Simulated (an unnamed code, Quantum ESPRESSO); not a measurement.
# Conductance against width: vacuum gaps between two Ag(100) faces, part 3 of 4

Aim: how the conductance falls as the barrier grows, for vacuum gaps between two Ag(100) faces.

Quantum ESPRESSO 7.5; plane-wave DFT, PBE, PseudoDojo norm-conserving pseudopotentials; cross-check by the unnamed code with PAW datasets.

So far. Step 2 (Self-consistent run, 4.5 Å): The run needed 11 iterations to bring the estimated error under 1e-07 Ry; the largest force on any atom, held or free, is 0.07 eV/Å.

### Step 4. The same in the unnamed code, 4.5 Å

A second code with its own PAW datasets, on the same atoms.

Level of this step: plane-wave DFT, PBE, unnamed-code PAW (unnamed code).

input.yaml reads:

```yaml
crystal:
  lattice:
    - [2.9344931419, 0.0, 0.0]
    - [0.0, 2.9344931419, 0.0]
    - [0.0, 0.0, 35.625]
  atoms:
    - { symbol: Ag, position: [0.0, 0.0, 0.0] }
    - { symbol: Ag, position: [0.5, 0.5, 0.058245614] }
    - { symbol: Ag, position: [0.0, 0.0, 0.1164912281] }
    - { symbol: Ag, position: [0.5, 0.5, 0.1747368421] }
    - { symbol: Ag, position: [0.0, 0.0, 0.2329824561] }
    - { symbol: Ag, position: [0.5, 0.5, 0.2912280702] }
    - { symbol: Ag, position: [0.0, 0.0, 0.3494736842] }
    - { symbol: Ag, position: [0.5, 0.5, 0.4077192982] }
    - { symbol: Ag, position: [0.0, 0.0, 0.5340350877] }
    - { symbol: Ag, position: [0.5, 0.5, 0.5922807018] }
    - { symbol: Ag, position: [0.0, 0.0, 0.6505263158] }
    - { symbol: Ag, position: [0.5, 0.5, 0.7087719298] }
    - { symbol: Ag, position: [0.0, 0.0, 0.7670175439] }
    - { symbol: Ag, position: [0.5, 0.5, 0.8252631579] }
    - { symbol: Ag, position: [0.0, 0.0, 0.8835087719] }
    - { symbol: Ag, position: [0.5, 0.5, 0.941754386] }
kpoints:
  mp_grid: { grid: [8, 8, 1] }
hamiltonian:
  xc: pbe
scf:
  occupations: { method: fermi_dirac, width: 0.1 }
  convergence: { dr2_threshold: 1.0e-08 }
output:
  transmission: { leads: [[0, 2]], e_range: [-0.4, 0.4], de: 0.4, kmesh: [8, 8] }
  write_potential: true
  write_density: true
  volumetric_format: npy
```

Started as:

```console
dft run input.yaml --threads 8 --pin off --max-ram 16384MiB --backend cpu --events-out ev --progress --plain --runs-dir out
```

Numbers of over 12 decimals in the logs are rounded to 6 here.

Output:

```text
Engine: dft, aarch64-unknown-linux-gnu
Pseudopotentials: kind: paw
Pseudopotential: Ag, paw, valence charge 19, recommended cutoff 420 eV (normal), Ag.paw
Functional definition: PBE
  parameter kappa = 0.804
  parameter beta = 0.066725
  exchange = pbe_x(kappa = kappa, mu = beta*pi^2/3)
  correlation = pbe_c(beta = beta)
Crystal: 16 atoms, lattice volume = 306.776 Å³
Basis set: ecut = 420 eV, 5891 PW (Γ)
Bands: 183, of which v1, the nominal top of the filled ones, is band 152 counted from 1 (151 counted from 0)
Symmetry: 16 space group operations
Space group: P4/nmm (ITA 129), of the structure as read, at distance tolerance 6.7e-5 Å
k-points: 15 of 64
Non-local potential: Ag, projectors of the file, l = 0: 3, l = 1: 2, l = 2: 2, l = 3: 1
PAW form: soft (Blöchl's): semilocal exchange-correlation on the pseudo side does not see the compensation charge
PAW one-centre angular grid: Ag, 590 points (default); XC on 64 Gauss nodes
Initial density: superposition of atomic densities (neutral atoms: chi_scale 0, normalization atom), corrected by the library's trained network
Initial wavefunctions: pseudopotential atomic-orbital guess
Functional: x = pbe(κ = 0.804, μ = 0.219515), c = pbe(β = 0.066725)
SCF iter   1: F=—  HF=-121447.972010 eV  |F-HF|=—  |Δ(HF+E_count)|=         —  Δρ=1.08e-3  dr2=1.17e-1  ethr=1.77e-3  ⟨swp⟩=4.5  Hψ=8164  notcnv=0  defer=135
preconditioner: auto → LDOS  [metal: Δε(μ)=0.034 eV  Ē_g=10.356 eV  σ=0.100 eV  W_gap=0.08  n_scr=106 (ndim 8)  ℏωp=28.1 eV  f_vac=0.059  D(μ)=4.46/eV (n_scr^D=18)  β→1.0]
SCF iter   2: F=—  HF=-121447.977248 eV  |F-HF|=—  |Δ(HF+E_count)|=   5.24e-3  Δρ=5.75e-4  dr2=2.93e-3  ethr=3.86e-5  ⟨swp⟩=1.7  Hψ=3230  notcnv=0  defer=180
SCF iter   3: F=—  HF=-121447.977145 eV  |F-HF|=—  |Δ(HF+E_count)|=   1.03e-4  Δρ=4.19e-4  dr2=8.41e-4  ethr=9.65e-7  ⟨swp⟩=2.1  Hψ=4750  notcnv=0  defer=180
SCF iter   4: F=—  HF=-121447.976960 eV  |F-HF|=—  |Δ(HF+E_count)|=   1.85e-4  Δρ=5.24e-5  dr2=2.93e-5  ethr=2.77e-7  ⟨swp⟩=2.1  Hψ=4411  notcnv=0  defer=180
SCF iter   5: F=—  HF=-121447.976991 eV  |F-HF|=—  |Δ(HF+E_count)|=   3.16e-5  Δρ=2.31e-5  dr2=2.20e-6  ethr=9.63e-9  ⟨swp⟩=2.0  Hψ=3656  notcnv=0  defer=180
SCF iter   6: F=—  HF=-121447.976716 eV  |F-HF|=—  |Δ(HF+E_count)|=   2.75e-4  Δρ=6.35e-6  dr2=2.80e-7  ethr=7.23e-10  ⟨swp⟩=2.0  Hψ=3848  notcnv=0  defer=180
SCF iter   7: F=—  HF=-121447.976716 eV  |F-HF|=—  |Δ(HF+E_count)|=   4.47e-8  Δρ=2.65e-6  dr2=2.83e-8  ethr=9.20e-11  ⟨swp⟩=2.0  Hψ=3797  notcnv=0  defer=180
SCF iter   8: F=-121447.976716 eV  HF=-121447.976716 eV  |F-HF|=1.25e-9  |Δ(HF+E_count)|=   3.70e-9  Δρ=9.96e-7  dr2=3.40e-9  ethr=3.29e-12  ⟨swp⟩=9.7  Hψ=10593  notcnv=0
SCF 1 converged in 8 iterations: F = -121447.976716 eV  dr2 = 3.40e-9
  greatest PAW one-centre occupation: 1.000 electrons in one spin orbital (limit 2), on the Ag atom at site 10 (counted from 0), in its partial waves of l = 0
transmission: 72 of 675 steps passed
transmission: 144 of 675 steps passed
[...]
transmission: 675 of 675 steps passed
SCF converged after 8 iterations
Free energy (F): -121447.976716 eV
Harris-Foulkes:  -121447.976716 eV  (|F-HF|=1.25e-9)
Internal energy: -121447.825102 eV  (E = F + TS)
E sigma→0 (E₀):  -121447.900909 eV
Entropy (-TS):   -0.151613 eV (-9.476 meV/atom)
Fermi energy:    14.908986 eV
--- Per-component energies (eV) ---
  E_band       = -4433.142898
  E_kinetic    = 8431.062567
  E_local      = -64137.902511  (includes V_loc(G=0)·N_el)
  E_nonlocal   = 1282.502202
  E_hartree    = 30165.524549
  E_xc         = -2953.234270
  E_vxc        = -3751.811290  (∫ρ·V_xc dr)
  E_paw        = -62434.377655  (= ΣΔE_a)
  E_vpaw       = -6588.053142  (= ΣTr[D̂ρ^β])
  E_aug_tail   = 0.005236  (compensation charges beyond the density's cutoff)
  E_ewald      = -31801.405222
  E_smearing   = -0.151613  (= −TS)
  E_closure    = -0.000000  (closes the sum)
  Σ components = -121447.976716   (vs F -121447.976716, Δ=0.00e0)
--- Band table (eV; the first three rows and the last of 15) ---
  k-point 0: bands = [... 148 lower, 12.0453, 12.1238, 12.1292, 12.1292, 12.1817, 12.1817, 12.6089, 13.5640, ... 27 higher]
  k-point 1: bands = [... 148 lower, 12.0575, 12.0979, 12.1202, 12.1301, 12.1341, 12.7929, 13.2405, 14.1938, ... 27 higher]
  k-point 2: bands = [... 148 lower, 12.0329, 12.0519, 12.0538, 12.5124, 12.9776, 13.7926, 14.3151, 15.3615, ... 27 higher]
  k-point 14: bands = [... 148 lower, 17.2751, 17.2751, 17.7762, 17.7762, 18.2926, 18.2926, 18.9576, 18.9576, ... 27 higher]
--- Transmission ---
  basis      : 69 plane waves across, 45 finite elements along
  points     : 15, standing for a mesh of 8 x 8
  energies   : 3 from -0.400000 to 0.400000 eV about the Fermi level, 0.400000 eV apart; the leads are filled to 0.000000 eV, and channels, transmission and decay are at 0.000000 eV
  crystal 0  : Ag2, at the sites [0, 2], period 4.1500 Å, over 33.20 Å; its Hamiltonian steps by up to 10.9 meV
    offset         : up to 0.0000 Å between an atom of the period and one for which it stands
    channels       : 8.906250e-1 a spin
    conductance    : none, the energies end too early or step too widely for 300 K: set another output.transmission.e_range or a lower de, or, where they end at an eighth of basis.ecutwfc, a higher one
    slowest decay  : 0.1921 /Å at (0.5000, 0.2500)
  junction   : crystal 0 to crystal 0, -0.34 to 31.14 Å
    transmission   : 1.474453e-1 a spin
    conductance    : none, the energies end too early or step too widely for 300 K: set another output.transmission.e_range or a lower de, or, where they end at an eighth of basis.ecutwfc, a higher one
```

The job ended after 9.2 s (8 threads of Arm Neoverse V2, shared host; peak memory 2.1 GiB; 65 s of CPU time).

Numbers from this step:

| Property | Result |
| --- | --- |
| free energy | -121447.9767 eV |
| energy at zero smearing | -121447.9009 eV |
| smearing term TS | 0.1516 eV |
| Fermi energy | 14.91 eV |
| symmetry operations | 16 |
| transmission at the Fermi level, one spin | 0.1474 |
| step of the lead's Hamiltonian over a period | 10.9 meV |

Per spin; mean over the k mesh across the current. Transmission, zone mean against energy, zero at the Fermi level:

```csv
energy (eV),"transmission, zone mean"
-0.400,0.117
0.000,0.147
0.400,0.184
```

Per spin; mean over the k mesh across the current. The open channels, zone mean by energy, zero at the Fermi level:

```csv
energy (eV),"open channels, zone mean"
-0.400,0.828
0.000,0.891
0.400,1.02
```

The unnamed code finds T = 0.147 against pwcond's 0.145.

### Step 5. Ground state, 5.5 Å

Level of this step: plane-wave DFT, PBE, PseudoDojo norm-conserving pseudopotentials (Quantum ESPRESSO 7.5).

j1.scf.in reads:

```
&control
  prefix = 'j1.scf'
  outdir = './out'
  pseudo_dir = './pseudo'
  calculation = 'scf'
  tprnfor = .true.
/
&system
  ibrav = 0
  nat = 16
  ntyp = 1
  ecutwfc = 74
  ecutrho = 296
  occupations = 'smearing'
  smearing = 'mv'
  degauss = 0.01
/
&electrons
  conv_thr = 1e-07
  mixing_beta = 0.25
  electron_maxstep = 120
  mixing_mode = 'local-TF'
/
ATOMIC_SPECIES
  Ag  107.8682  Ag.dojo-sr-pbe-0.4.1-standard.upf
CELL_PARAMETERS angstrom
  2.93449314192417 0.00000000000000 0.00000000000000
  0.00000000000000 2.93449314192417 0.00000000000000
  0.00000000000000 0.00000000000000 36.62500000000000
ATOMIC_POSITIONS crystal
  Ag  0.000000000000 0.000000000000 0.000000000000
  Ag  0.500000000000 0.500000000000 0.056655290102
  Ag  0.000000000000 0.000000000000 0.113310580205
  Ag  0.500000000000 0.500000000000 0.169965870307
  Ag  0.000000000000 0.000000000000 0.226621160410
  Ag  0.500000000000 0.500000000000 0.283276450512
  Ag  0.000000000000 0.000000000000 0.339931740614
  Ag  0.500000000000 0.500000000000 0.396587030717
  Ag  0.000000000000 0.000000000000 0.546757679181
  Ag  0.500000000000 0.500000000000 0.603412969283
  Ag  0.000000000000 0.000000000000 0.660068259386
  Ag  0.500000000000 0.500000000000 0.716723549488
  Ag  0.000000000000 0.000000000000 0.773378839590
  Ag  0.500000000000 0.500000000000 0.830034129693
  Ag  0.000000000000 0.000000000000 0.886689419795
  Ag  0.500000000000 0.500000000000 0.943344709898
K_POINTS automatic
  8 8 1 0 0 0
```

Started as:

```console
OMP_NUM_THREADS=1 mpirun -n 8 pw.x -nk 4 -in j1.scf.in > j1.scf.out
```

Output:

```text
[banner, memory and clock lines left out]
Program PWSCF v.7.5 starts
[...]
Message from routine setup:
[...]
number of electrons       =       304.00
     number of Kohn-Sham states=          182
     kinetic-energy cutoff     =      74.0000  Ry
     charge density cutoff     =     296.0000  Ry
[...]
number of k points=    15  Marzari-Vanderbilt smearing, width (Ry)=  0.0100
[...]
Dense  grid:   183055 G-vectors     FFT dimensions: (  32,  32, 384)
[...]
Starting wfcs are  160 randomized atomic wfcs +   22 random wfcs
[...]
estimated scf accuracy    <       0.93942606 Ry
[...]
estimated scf accuracy    <       0.51431273 Ry
[...]
estimated scf accuracy    <       0.03269440 Ry
[...]
estimated scf accuracy    <       0.01048838 Ry
[...]
estimated scf accuracy    <       0.00217732 Ry
[...]
estimated scf accuracy    <       0.00076405 Ry
[...]
estimated scf accuracy    <       0.00003706 Ry
[...]
estimated scf accuracy    <       0.00001190 Ry
[...]
estimated scf accuracy    <       0.00000124 Ry
[...]
estimated scf accuracy    <       0.00000017 Ry
[...]
the Fermi energy is    14.4335 ev
!    total energy              =   -4960.51748212 Ry
     estimated scf accuracy    <       0.00000004 Ry
     smearing contrib. (-TS)   =       0.00039173 Ry
     internal energy E=F+TS    =   -4960.51787385 Ry
[...]
one-electron contribution =   -5933.66992878 Ry
     hartree contribution      =    3108.63129089 Ry
     xc contribution           =    -740.89328248 Ry
     ewald contribution        =   -1394.58595348 Ry
     convergence has been achieved in  11 iterations
[...]
Total force =     0.005564     Total SCF correction =     0.001654
[...]
```

Hardware: 8 MPI ranks.

Numbers from this step:

```
free energy  : -67491.2786 eV
Fermi energy : 14.43 eV
```

### Step 6. The open system, 5.5 Å

j1.cond.in reads:

```
&inputcond
  outdir = './out'
  prefixt = 'j1.scf'
  tran_file = 'j1.cond.dat'
  bdl = 2.8284271247
  bds = 12.4808606559
  ikind = 1
  ewind = 4.0
  epsproj = 1e-05
  nz1 = 7
  energy0 = 0.4
  denergy = -0.4
/
15
  0.00000000 0.00000000 0.01562500
  0.00000000 0.12500000 0.06250000
  0.00000000 0.25000000 0.06250000
  0.00000000 0.37500000 0.06250000
  0.00000000 0.50000000 0.03125000
  0.12500000 0.12500000 0.06250000
  0.12500000 0.25000000 0.12500000
  0.12500000 0.37500000 0.12500000
  0.12500000 0.50000000 0.06250000
  0.25000000 0.25000000 0.06250000
  0.25000000 0.37500000 0.12500000
  0.25000000 0.50000000 0.06250000
  0.37500000 0.37500000 0.06250000
  0.37500000 0.50000000 0.06250000
  0.50000000 0.50000000 0.01562500
3
```

Started as:

```console
OMP_NUM_THREADS=1 mpirun -n 8 pwcond.x -in j1.cond.in > j1.cond.out
```

Output:

```text
[banner, memory and clock lines left out]
Program PWCOND v.7.5 starts
[citation notice left out]

[...]
./out/j1.scf.save/

     IMPORTANT: XC functional enforced from input :
     Exchange-correlation= PBE
                           (   1   4   3   4   0   0   0)
     Any further DFT definition will be discarded
     Please, verify this is what you really want

     Reading collected, re-writing distributed wavefunctions

===== INPUT FILE containing all the regions =====

     GEOMETRY:

     lattice parameter (alat)  =       5.5454  a.u.
[...]
Nchannels of the left tip =            0
 Right moving states:
   k1(2pi/a)   k2(2pi/a)   E-Ef (eV)
 Left moving states:
   k1(2pi/a)   k2(2pi/a)   E-Ef (eV)

 to transmit
          E-Ef(ev), T =    0.0000000   0.0000000
---  E-Ef =   -0.4000000  k =    0.5000000   0.5000000
---  ie =          3  ik =         15
 Nchannels of the left tip =            0
 Right moving states:
   k1(2pi/a)   k2(2pi/a)   E-Ef (eV)
 Left moving states:
   k1(2pi/a)   k2(2pi/a)   E-Ef (eV)

 to transmit
          E-Ef(ev), T =   -0.4000000   0.0000000
   T_tot     0.40000      0.84724E-01
   T_tot     0.00000      0.56853E-01
   T_tot    -0.40000      0.38454E-01

[...]
```

Numbers from this step:

| Item | Value |
| --- | --- |
| lead channels at the Fermi level, one spin | 0.8281 |
| transmission at the Fermi level, one spin | 0.02843 |
| conductance | 0.02843 G₀ |

Per spin; mean over the k mesh across the current. Transmission, zone mean against energy, zero at the Fermi level:

```csv
energy (eV),"transmission, zone mean"
-0.400,0.0192
0.000,0.0284
0.400,0.0424
```

T goes from 0.145 to 0.0284, a factor of 5.1.

### Step 7. The same in the unnamed code, 5.5 Å

Level of this step: plane-wave DFT, PBE, unnamed-code PAW (unnamed code).

input.yaml reads:

```yaml
crystal:
  lattice:
    - [2.9344931419, 0.0, 0.0]
    - [0.0, 2.9344931419, 0.0]
    - [0.0, 0.0, 36.625]
  atoms:
    - { symbol: Ag, position: [0.0, 0.0, 0.0] }
    - { symbol: Ag, position: [0.5, 0.5, 0.0566552901] }
    - { symbol: Ag, position: [0.0, 0.0, 0.1133105802] }
    - { symbol: Ag, position: [0.5, 0.5, 0.1699658703] }
    - { symbol: Ag, position: [0.0, 0.0, 0.2266211604] }
    - { symbol: Ag, position: [0.5, 0.5, 0.2832764505] }
    - { symbol: Ag, position: [0.0, 0.0, 0.3399317406] }
    - { symbol: Ag, position: [0.5, 0.5, 0.3965870307] }
    - { symbol: Ag, position: [0.0, 0.0, 0.5467576792] }
    - { symbol: Ag, position: [0.5, 0.5, 0.6034129693] }
    - { symbol: Ag, position: [0.0, 0.0, 0.6600682594] }
    - { symbol: Ag, position: [0.5, 0.5, 0.7167235495] }
    - { symbol: Ag, position: [0.0, 0.0, 0.7733788396] }
    - { symbol: Ag, position: [0.5, 0.5, 0.8300341297] }
    - { symbol: Ag, position: [0.0, 0.0, 0.8866894198] }
    - { symbol: Ag, position: [0.5, 0.5, 0.9433447099] }
kpoints:
  mp_grid: { grid: [8, 8, 1] }
hamiltonian:
  xc: pbe
scf:
  occupations: { method: fermi_dirac, width: 0.1 }
  convergence: { dr2_threshold: 1.0e-08 }
output:
  transmission: { leads: [[0, 2]], e_range: [-0.4, 0.4], de: 0.4, kmesh: [8, 8] }
  write_potential: true
  write_density: true
  volumetric_format: npy
  elf: true
```

Started as:

```console
dft run input.yaml --threads 8 --pin off --max-ram 16384MiB --backend cpu --events-out ev --progress --plain --runs-dir out
```

Output:

```text
[...]
Crystal: 16 atoms, lattice volume = 315.387 Å³
Basis set: ecut = 420 eV, 6047 PW (Γ)
Bands: 183, of which v1, the nominal top of the filled ones, is band 152 counted from 1 (151 counted from 0)
Symmetry: 16 space group operations
[...]
k-points: 15 of 64
[...]
k-point 14: bands = [... 148 lower, 16.7654, 16.7654, 17.2457, 17.2457, 17.7903, 17.7903, 18.4179, 18.4179, ... 27 higher]
--- Transmission ---
  basis      : 69 plane waves across, 46 finite elements along
  points     : 15, standing for a mesh of 8 x 8
[...]
channels       : 8.906250e-1 a spin
[...]
slowest decay  : 0.1893 /Å at (0.5000, 0.2500)
  junction   : crystal 0 to crystal 0, -0.34 to 32.14 Å
    transmission   : 2.897510e-2 a spin
[...]
[key lines of the parts left out:]
SCF converged after 8 iterations
Free energy (F): -121447.925360 eV
Fermi energy:    14.400458 eV
```

Run time: 10 s. Hardware: 8 threads; peak memory 2.3 GiB; 72 s of CPU time.

Read from the output:

```
free energy                                  : -121447.9254 eV
energy at zero smearing                      : -121447.8465 eV
smearing term TS                             : 0.1577 eV
Fermi energy                                 : 14.40 eV
transmission at the Fermi level, one spin    : 0.02898
lead channels at the Fermi level, one spin   : 0.8906
step of the lead's Hamiltonian over a period : 10.7 meV
```

Per spin; mean over the k mesh across the current. Transmission, zone mean against energy, zero at the Fermi level:

```csv
energy (eV),"transmission, zone mean"
-0.400,0.0197
0.000,0.0290
0.400,0.0431
```

The unnamed code finds T = 0.0290 against pwcond's 0.0284.

### Step 8. Self-consistent run, 6.5 Å

Level of this step: plane-wave DFT, PBE, PseudoDojo norm-conserving pseudopotentials (Quantum ESPRESSO 7.5).

j2.scf.in reads:

```
&control
  prefix = 'j2.scf'
  outdir = './out'
  pseudo_dir = './pseudo'
  calculation = 'scf'
  tprnfor = .true.
/
&system
  ibrav = 0
  nat = 16
  ntyp = 1
  ecutwfc = 74
  ecutrho = 296
  occupations = 'smearing'
  smearing = 'mv'
  degauss = 0.01
/
&electrons
  conv_thr = 1e-07
  mixing_beta = 0.25
  electron_maxstep = 120
  mixing_mode = 'local-TF'
/
ATOMIC_SPECIES
  Ag  107.8682  Ag.dojo-sr-pbe-0.4.1-standard.upf
CELL_PARAMETERS angstrom
  2.93449314192417 0.00000000000000 0.00000000000000
  0.00000000000000 2.93449314192417 0.00000000000000
  0.00000000000000 0.00000000000000 37.62500000000000
ATOMIC_POSITIONS crystal
  Ag  0.000000000000 0.000000000000 0.000000000000
  Ag  0.500000000000 0.500000000000 0.055149501661
  Ag  0.000000000000 0.000000000000 0.110299003322
  Ag  0.500000000000 0.500000000000 0.165448504983
  Ag  0.000000000000 0.000000000000 0.220598006645
  Ag  0.500000000000 0.500000000000 0.275747508306
  Ag  0.000000000000 0.000000000000 0.330897009967
  Ag  0.500000000000 0.500000000000 0.386046511628
  Ag  0.000000000000 0.000000000000 0.558803986711
  Ag  0.500000000000 0.500000000000 0.613953488372
  Ag  0.000000000000 0.000000000000 0.669102990033
  Ag  0.500000000000 0.500000000000 0.724252491694
  Ag  0.000000000000 0.000000000000 0.779401993355
  Ag  0.500000000000 0.500000000000 0.834551495017
  Ag  0.000000000000 0.000000000000 0.889700996678
  Ag  0.500000000000 0.500000000000 0.944850498339
K_POINTS automatic
  8 8 1 0 0 0
```

Started as:

```console
OMP_NUM_THREADS=1 mpirun -n 8 pw.x -nk 4 -in j2.scf.in > j2.scf.out
```

Output:

```text
[banner, memory and clock lines left out]
Program PWSCF v.7.5 starts
[...]
Message from routine setup:
[...]
number of electrons       =       304.00
     number of Kohn-Sham states=          182
     kinetic-energy cutoff     =      74.0000  Ry
     charge density cutoff     =     296.0000  Ry
[...]
number of k points=    15  Marzari-Vanderbilt smearing, width (Ry)=  0.0100
[...]
Dense  grid:   187929 G-vectors     FFT dimensions: (  32,  32, 400)
[...]
Starting wfcs are  160 randomized atomic wfcs +   22 random wfcs
[...]
estimated scf accuracy    <       0.94496834 Ry
[...]
estimated scf accuracy    <       0.51963879 Ry
[...]
estimated scf accuracy    <       0.03599750 Ry
[...]
estimated scf accuracy    <       0.01197800 Ry
[...]
estimated scf accuracy    <       0.00269238 Ry
[...]
estimated scf accuracy    <       0.00089239 Ry
[...]
estimated scf accuracy    <       0.00004555 Ry
[...]
estimated scf accuracy    <       0.00001540 Ry
[...]
estimated scf accuracy    <       0.00000193 Ry
[...]
estimated scf accuracy    <       0.00000022 Ry
[...]
the Fermi energy is    13.9471 ev
!    total energy              =   -4960.51646491 Ry
     estimated scf accuracy    <       0.00000002 Ry
     smearing contrib. (-TS)   =       0.00010878 Ry
     internal energy E=F+TS    =   -4960.51657369 Ry
[...]
one-electron contribution =   -8340.14770337 Ry
     hartree contribution      =    4306.34653120 Ry
     xc contribution           =    -740.89436498 Ry
     ewald contribution        =    -185.82103654 Ry
     convergence has been achieved in  11 iterations
[...]
Total force =     0.006362     Total SCF correction =     0.001012
[...]
```

Hardware: 8 MPI ranks.

Numbers from this step:

```
free energy  : -67491.2648 eV
Fermi energy : 13.95 eV
```

[end of part 3 of 4]

[Logs are printed without paths, hosts, clocks, repeated set-up lines and the standing remarks that a program may print on its own settings, such as how far it seeks lower states.]

[Hosts, paths, dates, database ids (printed as entryN), source tags and the programs' standing remarks are cut or masked in the printed files.]

[Maps of the electrostatic potential energy from the unnamed code leave out the sawtooth potential of an applied field or a dipole correction, so their vacuum need not be flat; planar profiles and work functions include it.]
